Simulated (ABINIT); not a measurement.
# AlH3 (Pm-3m): from the cell to the phonon bands, part 3 of 5

How does AlH3 (Pm-3m) vibrate, and is this structure a minimum?

ABINIT 10.8.3; DFT LDA, scalar-relativistic, plane waves, PseudoDojo stringent norm-conserving pseudopotentials.

So far. Step 5 (Relaxation): The volume changes by +0.3 % in this run and stands -26.5 % from the first cell. Step 7 (Linear response at Γ): The acoustic modes at Γ come out as far as 2.0 cm⁻¹ from zero, where they should vanish, a small numerical error. The relaxed cell has a = 3.387 Å (conventional setting).

The structure was built from a prototype and need not be the compound's stable phase.

### Step 9. Linear response at Γ

The zone centre is solved again, so that all wavevectors share one k mesh.

The input, dfpt_gamma.abi:

```

# common to the responses
getwfk_filepath "gso_WFK"
kptopt 2
nqpt 1
qpt 0.0 0.0 0.0
asr 0
chneut 0

# displacements
rfphon 1
rfatpol 1 4
rfdir 1 1 1
tolvrs 1.0d-10
prtwf 0

# basis, mesh and filling
ecut 31.0
ngkpt 4 4 4
nshiftk 1
shiftk 0.0 0.0 0.0
istwfk *1
occopt 3
tsmear 0.01
nband 8
nstep 100
diemac 1000000.0
prtebands 0
prtgsr 0
useylm 1

# cell and atoms
acell 3*1.0 Angstrom
rprim 
    3.387127156 0.0 0.0
    0.0 3.387127156 0.0
    0.0 0.0 3.387127156
ntypat 2
znucl 13 1
natom 4
typat 1 2 2 2
xred 
    0.0 0.0 0.0
    0.5 0.0 0.0
    0.0 0.5 0.0
    0.0 0.0 0.5
pp_dirpath "./pseudo"
pseudos "Al.upf, H.upf"
```

Launch:

```console
OMP_NUM_THREADS=1 mpirun -n 2 abinit dfpt_gamma.abi > dfpt_gamma.log
```

Numbers of over 12 decimals in the logs are rounded to 6 here.

dfpt_gamma.abo, the main output file:

```text
[banners, grids, parts of the stress and lines that vanish by symmetry left out]
- input  file    -> dfpt_gamma.abi
- output file    -> dfpt_gamma.abo
- root for input  files -> dfpt_gammai
- root for output files -> dfpt_gammao

 Symmetries : space group Pm -3 m (#221); Bravais cP (primitive cubic)
================================================================================
 Values of the parameters that define the memory need of the present run (RF).
     intxc =       0      iscf =       7    lmnmax =      18     lnmax =       6
     mgfft =      36  mpssoang =       3    mqgrid =    3001     natom =       4
  nloc_mem =       1    nspden =       1   nspinor =       1    nsppol =       1
      nsym =      48    n1xccc =    2501    ntypat =       2    occopt =       3
   xclevel =       1
-    mband =           8        mffmem =           1         mkmem =          18
-   mkqmem =          18        mk1mem =          18           mpw =        2176
      nfft =       46656          nkpt =          36
- my_mband =           8
================================================================================
================================================================================

--------------------------------------------------------------------------------
------------- Echo of variables that govern the present computation ------------
--------------------------------------------------------------------------------
-
- outvars: echo of selected default values
-   iomode0 =  0 , fftalg0 =312 , wfoptalg0 =  0
-
- outvars: echo of global parameters not present in the input file
-  max_nthreads =    1
-
 -outvars: echo values of preprocessed input variables
 [... echo left out ...]
================================================================================

 chkinp: Checking input parameters for consistency.

[...]
== DATASET  1 ==================================================================
-   mpi_nproc: 2, omp_nthreads: 1 (-1 if OMP is not activated)

--- !DatasetInfo
iteration_state: {dtset: 1, }
dimensions: {natom: 4, nkpt: 36, mband: 8, nsppol: 1, nspinor: 1, nspden: 1, mpw: 2176, }
cutoff_energies: {ecut:  31.0, pawecutdg:  -1.0, }
electrons: {nelect:   6.00000000E+00, charge:   0.00000000E+00, occopt:   3.00000000E+00, tsmear:   1.00000000E-02, }
meta: {optdriver: 1, rfphon: 1, }
...

 mkfilename: getwfk from: gso_WFK

 Real(R)+Recip(G) space primitive vectors, cartesian coordinates (Bohr,Bohr^-1):
 R(1)=  6.4007427  0.0000000  0.0000000  G(1)=  0.1562319  0.0000000  0.0000000
 R(2)=  0.0000000  6.4007427  0.0000000  G(2)=  0.0000000  0.1562319  0.0000000
 R(3)=  0.0000000  0.0000000  6.4007427  G(3)=  0.0000000  0.0000000  0.1562319
 Unit cell volume ucvol=  2.6223527E+02 bohr^3
 Angles (23,13,12)=  9.00000000E+01  9.00000000E+01  9.00000000E+01 degrees
 setup1 : take into account q-point for computing boxcut.

 getcut: wavevector=  0.0000  0.0000  0.0000  ngfft=  36  36  36
         ecut(hartree)=     31.000   => boxcut(ratio)=   2.24402

 getcut : COMMENT -
  Note that boxcut > 2.2 ; recall that boxcut=Gcut(box)/Gcut(sphere) = 2
  is sufficient for exact treatment of convolution.
  Such a large boxcut is a waste : you could raise ecut
  e.g. ecut=   39.025999 Hartrees makes boxcut=2

--- Pseudopotential description ------------------------------------------------
- pspini: atom type   1  psp file is ./pseudo/Al.upf

- pspini: atom type   2  psp file is ./pseudo/H.upf

   9.82552456E+00                                ecore*ucvol(ha*bohr**3)
--------------------------------------------------------------------------------

 ==>  initialize data related to q vector <==

 The list of irreducible perturbations for this q vector is:
    1)    idir= 1    ipert=   1
    2)    idir= 1    ipert=   2
    3)    idir= 2    ipert=   2

[...]
The perturbation idir=   2  ipert=   1 is
 symmetric of a previously calculated perturbation.
 So, its SCF calculation is not needed.

 The perturbation idir=   3  ipert=   1 is
 symmetric of a previously calculated perturbation.
 So, its SCF calculation is not needed.

 The perturbation idir=   3  ipert=   2 is
 symmetric of a previously calculated perturbation.
 So, its SCF calculation is not needed.

 The perturbation idir=   1  ipert=   3 is
 symmetric of a previously calculated perturbation.
 So, its SCF calculation is not needed.

[...]
The perturbation idir=   2  ipert=   4 is
 symmetric of a previously calculated perturbation.
 So, its SCF calculation is not needed.

 The perturbation idir=   3  ipert=   4 is
 symmetric of a previously calculated perturbation.
 So, its SCF calculation is not needed.

--------------------------------------------------------------------------------
 Perturbation wavevector (in red.coord.)   0.000000  0.000000  0.000000
 Perturbation : displacement of atom   1   along direction   1
 Found     8 symmetries that leave the perturbation invariant.

[...]
dfpt_looppert : total number of electrons, from k and k+q
  fully or partially occupied states are    6.000000E+00 and    6.000000E+00.
 Initialisation of the first-order wave-functions :
  ireadwf=   0

--- !BeginCycle
iteration_state: {dtset: 1, }
solver: {iscf: 7, nstep: 100, nline: 4, wfoptalg: 0, }
tolerances: {tolvrs: 1.00E-10, }
...

     iter   2DEtotal(Ha)        deltaE(Ha) residm    vres2
-ETOT  1   4.089495     -2.373E+01 3.339E-01 6.771E+02
 ETOT  2   3.893651     -1.958E-01 4.991E-03 9.470E+00
 ETOT  3   3.892707     -9.446E-04 4.204E-05 8.933E-01
 ETOT  4   3.892607     -9.969E-05 3.579E-06 1.291E-02
 ETOT  5   3.892606     -1.265E-06 7.738E-08 3.386E-05
[...]
At SCF step    8       vres2   =  1.98E-12 < tolvrs=  1.00E-10 =>converged.
[...]
Mean square residual over all n,k,spin=   11.605E-16; max=  68.393E-15

 Thirteen components of 2nd-order total energy (hartree) are
 1,2,3: 0th-order hamiltonian combined with 1st-order wavefunctions
     kin0=   1.99342249E+01 eigvalue=   9.99659034E-01  local=  -1.37498077E+01
 4,5,6: 1st-order hamiltonian combined with 1st and 0th-order wfs
 loc psp =  -1.01277860E+01  Hartree=   3.85650687E+00     xc=  -1.64933864E+00
 note that "loc psp" includes a xc core correction that could be resolved
 7,8,9: eventually, occupation + non-local contributions
    edocc=   1.60678905E+00     enl0=   1.29331641E+01   enl1=  -3.77346094E+01
 1-9 gives the relaxation energy (to be shifted if some occ is /=2.0)
   erelax=  -2.39311977E+01
 10,11,12 Non-relaxation  contributions : frozen-wavefunctions and Ewald
 fr.local=  -8.26092016E+00 fr.nonlo=   3.11990131E+01  Ewald=   5.88980275E+00
 13,14 Frozen wf xc core corrections (1) and (2)
 frxc 1  =  -3.94425164E+00  frxc 2 =   2.94015926E+00
 Resulting in :
 2DEtotal=    0.3892605595E+01 Ha. Also 2DEtotal=    0.105923194351E+03 eV
    (2DErelax=   -2.3931197694E+01 Ha. 2DEnonrelax=    2.7823803289E+01 Ha)
    (  non-var. 2DEtotal :    3.8926056002E+00 Ha)

[...]
Perturbation wavevector (in red.coord.)   0.000000  0.000000  0.000000
 Perturbation : displacement of atom   2   along direction   1
 Found     8 symmetries that leave the perturbation invariant.

[...]
dfpt_looppert : total number of electrons, from k and k+q
  fully or partially occupied states are    6.000000E+00 and    6.000000E+00.
 Initialisation of the first-order wave-functions :
  ireadwf=   0

--- !BeginCycle
iteration_state: {dtset: 1, }
solver: {iscf: 7, nstep: 100, nline: 4, wfoptalg: 0, }
tolerances: {tolvrs: 1.00E-10, }
...

     iter   2DEtotal(Ha)        deltaE(Ha) residm    vres2
-ETOT  1   6.601452     -4.785E+01 4.078E-01 3.367E+03
[...]
At SCF step    8       vres2   =  1.51E-11 < tolvrs=  1.00E-10 =>converged.
[...]
Mean square residual over all n,k,spin=   19.918E-16; max=  74.461E-15

 Thirteen components of 2nd-order total energy (hartree) are
 1,2,3: 0th-order hamiltonian combined with 1st-order wavefunctions
     kin0=   4.47881059E+01 eigvalue=   1.47284810E+00  local=  -1.14577889E+01
 4,5,6: 1st-order hamiltonian combined with 1st and 0th-order wfs
 loc psp =  -7.16428329E+01  Hartree=   1.47948711E+01     xc=  -7.41967535E+00
 note that "loc psp" includes a xc core correction that could be resolved
 7,8,9: eventually, occupation + non-local contributions
    edocc=   7.05040477E+00     enl0=  -2.30826498E-01   enl1=  -2.63530451E+01
 1-9 gives the relaxation energy (to be shifted if some occ is /=2.0)
   erelax=  -4.89979388E+01
 10,11,12 Non-relaxation  contributions : frozen-wavefunctions and Ewald
 fr.local=   2.40154151E+01 fr.nonlo=   1.17118069E+01  Ewald=   1.87256090E+01
 13,14 Frozen wf xc core corrections (1) and (2)
 frxc 1  =   0.00000000E+00  frxc 2 =   0.00000000E+00
 Resulting in :
 2DEtotal=    0.5454892163E+01 Ha. Also 2DEtotal=    0.148435177565E+03 eV
    (2DErelax=   -4.8997938801E+01 Ha. 2DEnonrelax=    5.4452830963E+01 Ha)
    (  non-var. 2DEtotal :    5.4548919823E+00 Ha)

[...]
Perturbation wavevector (in red.coord.)   0.000000  0.000000  0.000000
 Perturbation : displacement of atom   2   along direction   2
 Found     4 symmetries that leave the perturbation invariant.

--------------------------------------------------------------------------------

--------------------------------------------------------------------------------

 dfpt_looppert : total number of electrons, from k and k+q
  fully or partially occupied states are    6.000000E+00 and    6.000000E+00.
 Initialisation of the first-order wave-functions :
  ireadwf=   0

--- !BeginCycle
iteration_state: {dtset: 1, }
solver: {iscf: 7, nstep: 100, nline: 4, wfoptalg: 0, }
tolerances: {tolvrs: 1.00E-10, }
...

     iter   2DEtotal(Ha)        deltaE(Ha) residm    vres2
-ETOT  1  0.643610     -4.392E+01 1.687E-01 6.171E+02
[...]
ETOT  7  0.481063     -4.658E-11 2.387E-11 2.508E-09
 ETOT  8  0.481063      6.821E-13 3.764E-13 2.176E-11

 At SCF step    8       vres2   =  2.18E-11 < tolvrs=  1.00E-10 =>converged.
[...]
Mean square residual over all n,k,spin=   48.952E-16; max=  37.636E-14

 Thirteen components of 2nd-order total energy (hartree) are
 1,2,3: 0th-order hamiltonian combined with 1st-order wavefunctions
     kin0=   4.46856211E+01 eigvalue=   1.48695943E+00  local=  -1.00392266E+01
 4,5,6: 1st-order hamiltonian combined with 1st and 0th-order wfs
 loc psp =  -6.29498747E+01  Hartree=   1.00578911E+01     xc=  -5.92633860E+00
 note that "loc psp" includes a xc core correction that could be resolved
 7,8,9: eventually, occupation + non-local contributions
    edocc=   4.22745319E+00     enl0=  -4.10824963E-01   enl1=  -2.52131948E+01
 1-9 gives the relaxation energy (to be shifted if some occ is /=2.0)
   erelax=  -4.40815349E+01
 10,11,12 Non-relaxation  contributions : frozen-wavefunctions and Ewald
 fr.local=   3.57578039E+01 fr.nonlo=   1.32594295E+01  Ewald=  -4.45463555E+00
 13,14 Frozen wf xc core corrections (1) and (2)
 frxc 1  =   0.00000000E+00  frxc 2 =   0.00000000E+00
 Resulting in :
 2DEtotal=    0.4810629254E+00 Ha. Also 2DEtotal=    0.130903890723E+02 eV
    (2DErelax=   -4.4081534901E+01 Ha. 2DEnonrelax=    4.4562597826E+01 Ha)
    (  non-var. 2DEtotal :    4.8106307535E-01 Ha)

[...]
---- first-order wavefunction calculations are completed ----

 ==> Compute Derivative Database <==

 [... matrices left out ...]
  Phonon wavevector (reduced coordinates) :  0.00000  0.00000  0.00000
 Phonon energies in Hartree :
  -2.369376E-06 -2.369376E-06 -2.369373E-06  2.176951E-03  2.176951E-03
   2.176951E-03  2.521965E-03  2.521965E-03  2.521965E-03  8.722332E-03
   8.722332E-03  8.722332E-03
 Phonon frequencies in cm-1    :
- -5.200180E-01 -5.200178E-01 -5.200173E-01  4.777855E+02  4.777855E+02
-  4.777855E+02  5.535074E+02  5.535074E+02  5.535074E+02  1.914331E+03
-  1.914331E+03  1.914331E+03

== END DATASET(S) ==============================================================
================================================================================

 -outvars: echo values of variables after computation
            acell      1.8897261259E+00  1.8897261259E+00  1.8897261259E+00 Bohr
           etotal      4.8106292542E-01
            fcart      0.0000000000E+00  0.0000000000E+00  0.0000000000E+00
           strten      0.0000000000E+00  0.0000000000E+00  0.0000000000E+00
================================================================================
```

It took 45 s on 2 MPI ranks of AMD EPYC (Zen 3), shared host; 86 s of CPU time.

Read from the output:

| Property | Result |
| --- | --- |
| largest acoustic frequency at the zone centre before the sum rule | -0.52 cm⁻¹ |
| highest optical zone-centre mode (no LO-TO term) | 1914 cm⁻¹ |
| lowest optical zone-centre mode | 477.8 cm⁻¹ |

The acoustic modes at Γ come out as far as 0.5 cm⁻¹ from zero, where they should vanish, a small numerical error.

(Part 3 of 5 ends here.)

[Host names and launcher messages were left out of these logs when they were recorded.]

[Logs are printed without paths, hosts, clocks, repeated set-up lines and the standing remarks that a program may print on its own settings, such as how far it seeks lower states.]

[Hosts, paths, dates, database ids (printed as entryN), source tags and the programs' standing remarks are cut or masked in the printed files.]
